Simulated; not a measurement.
# A GaAs/AlAs heterostructure: alignment and tunnelling, part 3 of 3

Aim: the band alignment of GaAs/AlAs and what a thin layer of the second crystal passes. The lead is GaAs zinc blende(111) and the layer set into it AlAs zinc blende(111), on a common net of side 4.066 Å (+0.0 % and +0.4 % against typed lattice constants near PBE's). Layer spacings come from each crystal relaxed along the normal on that net, and the joins take bond lengths estimated from both crystals. The first steps treat the bulk crystals alone. A measured valence offset exists (0.57 eV, GaAs higher) and is compared at the end.

PBE DFT, plane waves, PAW files (the session's first sound run).

So far. Step 11 (Aligning the bands): The valence offset is -0.44 eV. Inside the windows the averaged potential varies by 0.0041 eV at most, within the program's limit of 0.03 eV. By hand: the valence edge lies +1.602 eV from the mean potential in the first crystal and +1.051 eV in the second, and the means differ by +0.108 eV across the join, so the offset is (+1.051) − (+1.602) + (+0.108) = -0.443 eV. Step 13 (Relaxing the interfaces): The largest force component on a free atom ends at 0.013 eV/Å.

## 14. T(E) with relaxed joins, stack GaAs 12 / AlAs 8, barrier thickness 13.2 Å (continued)

One spin. Table of transmission, mean over the listed wavevectors by energy, zero at the Fermi level:

energy (eV), transmission, mean over the listed wavevectors and a bar:
```
    -1.57       0.90 ##########
    -1.49       0.86 ##########
    -1.37       0.80 #########
    -1.29       0.80 #########
    -1.17       2.51 ############################
    -1.13       2.66 ##############################
    -1.09       2.39 ###########################
    -0.97       1.83 #####################
    -0.89       2.16 ########################
    -0.85       2.49 ############################
    -0.81       2.36 ###########################
    -0.69       0.75 ########
    -0.61       0.54 ######
    -0.49       0.45 #####
    -0.41       0.43 #####
    -0.29       0.40 ####
    -0.21       0.27 ###
    -0.13       0.00 
    -0.01       0.16 ##
     0.07       0.24 ###
     0.19       0.27 ###
     0.27       0.28 ###
     0.39       0.28 ###
     0.47       0.29 ###
     0.59       0.31 ###
     0.63       0.32 ####
     0.67       0.31 ####
     0.75       0.29 ###
     0.87       0.25 ###
     0.95       0.21 ##
     1.07       0.13 #
     1.15       0.06 #
     1.27       0.00 
     1.35       0.00 
     1.43       0.00 
     1.55       0.00 
     1.63       0.00 
     1.75       0.00 
     1.83       0.00 
     1.95       0.00 
     2.03       0.00
```

At the listed wavevectors the lead's channels close after -0.21 eV and open again at -0.01 eV (grid energies). At +0.19 eV, 0.2 eV over the upper of these grid energies, the mean transmission is 0.27, and at -0.41 eV it is 0.43. In the worse lead the potential repeats within 2.4 meV, which the program lets pass.

## 15. Band offsets on the relaxed joins

This step: Band offsets by the line-up of averaged potentials, PBE DFT, plane waves, PAW files.

The spacings at the joins set the interface dipole, so the alignment is repeated on the relaxed stack.

The input, align.yaml:

```yaml
offset:
  left: { bulk: { run: GaAs.run }, window: [5.795, 12.418], period: 3.3112 }
  right: { bulk: { run: AlAs.run }, window: [23.443, 27.842], period: 3.2998 }
  interface: { run: relaxed.run, axis: 3 }
```

The run is started by

```sh
$ dft align-bands align.yaml -- --threads 4 --pin off
```

It took 0.07 s on 4 threads of Arm Neoverse V2, shared host.

Numbers from this step:

```yaml
valence_band_offset: -0.4377 eV
conduction_band_offset: 0.8979 eV
line_up_of_the_mean_potentials: 0.1138 eV
climb_of_the_potential_across_the_left_window: 4.42e-5 eV
climb_of_the_potential_across_the_right_window: -0.008992 eV
```

The valence offset is -0.44 eV. Inside the windows the averaged potential varies by 0.009 eV at most, within the program's limit of 0.03 eV. By hand: the valence edge lies +1.602 eV from the mean potential in the first crystal and +1.051 eV in the second, and the means differ by +0.114 eV across the join, so the offset is (+1.051) − (+1.602) + (+0.114) = -0.438 eV.

## 16. A check of the settings

This step: PBE DFT, plane waves, PAW files; ballistic transmission by layer matching, the first crystal as both leads; changed: output.transmission.de = 1.0, output.transmission.e_range = [-2, 2].

System of this step: GaAs (12) / AlAs (2). The cell holds 14 atoms: 7 As, 6 Ga and 1 Al. Cell: a = 4.066 Å, b = 4.066 Å, c = 23.286 Å, α = 95.0°, β = 85.0°, γ = 120.0°. Regions: 0: GaAs, 12 atoms (6 As and 6 Ga); 1: AlAs, 2 atoms (1 As and 1 Al). The structure's axis is c.

This run repeats an earlier one, its twin (the barrier run, GaAs 12 / AlAs 2), with two settings changed (output.transmission.e_range, output.transmission.de; files written aside). The setting was drawn as a possible misstep, on purpose. Where the input is shown as a difference, that is against the step before, not the twin.

The input, input.yaml:

```yaml
crystal:
  lattice:
    - [4.066, 0.0, 0.0]
    - [-2.033, 3.5212592918, 0.0]
    - [2.033, -1.1737530973, 23.1669795981]
  atoms:
    - { symbol: As, position: [0.0, 0.0, 0.0] }
    - { symbol: Ga, position: [0.3214777392, 0.6785222608, 0.0355667825] }
    - { symbol: As, position: [0.2856907746, 0.7143092254, 0.1429276762] }
    - { symbol: Ga, position: [0.6071685138, 0.3928314862, 0.1784944587] }
    - { symbol: As, position: [0.5713815492, 0.4286184508, 0.2858553525] }
    - { symbol: Ga, position: [-0.1071407116, 0.1071407116, 0.3214221349] }
    - { symbol: As, position: [-0.1429276762, 0.1429276762, 0.4287830287] }
    - { symbol: Ga, position: [0.178550063, 0.821449937, 0.4643498111] }
    - { symbol: As, position: [0.1427630984, 0.8572369016, 0.5717107049] }
    - { symbol: Ga, position: [0.4642408375, 0.5357591625, 0.6072774874] }
    - { symbol: As, position: [0.4284538729, 0.5715461271, 0.7146383812] }
    - { symbol: Ga, position: [-0.2500683879, 0.2500683879, 0.7502051636] }
    - { symbol: As, position: [-0.2858807269, 0.2858807269, 0.8576421808] }
    - { symbol: Al, position: [0.0356684561, 0.9643315439, 0.8929946317] }
kpoints:
  mp_grid: { grid: [8, 8, 1] }
scf:
  occupations: { method: fermi_dirac, width: 0.02585 }
  max_iter: 120
hamiltonian:
  xc: pbe
output:
  eigenvalues: true
  transmission: { leads: [[5, 7]], kpoints: [[0.0, 0.0]], e_range: [-2, 2], de: 1.0 }
  write_potential: true
  write_density: true
  volumetric_format: npy
```

The run is started by

```sh
$ dft run input.yaml --threads 4 --pin off --max-ram 16384MiB --backend cpu --events-out ev --progress --plain --runs-dir out
```

The job ended after 22 s (4 threads; peak memory 1.3 GiB).

Residual by cycle:

cycle, log10 residual and a bar from the least value:
```
        1       -1.6 ##############################
        2       -2.2 ###########################
        3       -2.8 ########################
        4       -3.7 ###################
        5       -3.9 ##################
        6       -4.9 #############
        7       -6.1 ######
        8       -6.9 ##
        9       -7.3
```

The run finished. A setting was moved off its sound value on purpose, so it serves as a test and not as the result.

The fault put into the input: an energy step too wide for a conductance (output.transmission.de = 1.0 and output.transmission.e_range = [-2, 2]).

## 17. Results

| Quantity | Value |
| --- | --- |
| valence-band offset (barrier less lead) | -0.443 eV |
| conduction-band offset (barrier less lead) | 0.892 eV |
| valence-band offset, relaxed joins | -0.438 eV |
| conduction-band offset, relaxed joins | 0.898 eV |

**Reading.** On joins as laid the valence offset is -0.44 eV and the conduction offset +0.89 eV. The second crystal's gap straddles the lead's (type I), so it is a barrier for electrons and for holes. The offsets join the lowest edges, whatever their valley, so carriers of one wavevector can meet a higher barrier. On relaxed joins the offsets are -0.44 and +0.90 eV, of the same type. Experiment puts the valence edge of GaAs 0.57 ± 0.01 eV above that of AlAs (ballistic carrier spectroscopy, as the slope over an AlGaAs series; Bandgap and Band Offsets Determination of Semiconductor Heterostructures using Three-terminal Ballistic Carrier Spectroscopy, 2009). This run gives +0.44 eV, 0.13 eV under it. Strain and layer thickness needn't match the sample's. A semilocal functional narrows gaps, and that error enters the offsets. The transmission is the mean over the listed wavevectors alone, without spin-orbit coupling.

[Logs are printed without paths, hosts, clocks, repeated set-up lines and the standing remarks that a program may print on its own settings, such as how far it seeks lower states.]

[Hosts, paths, dates, database ids (printed as entryN), source tags and the programs' standing remarks are cut or masked in the printed files.]
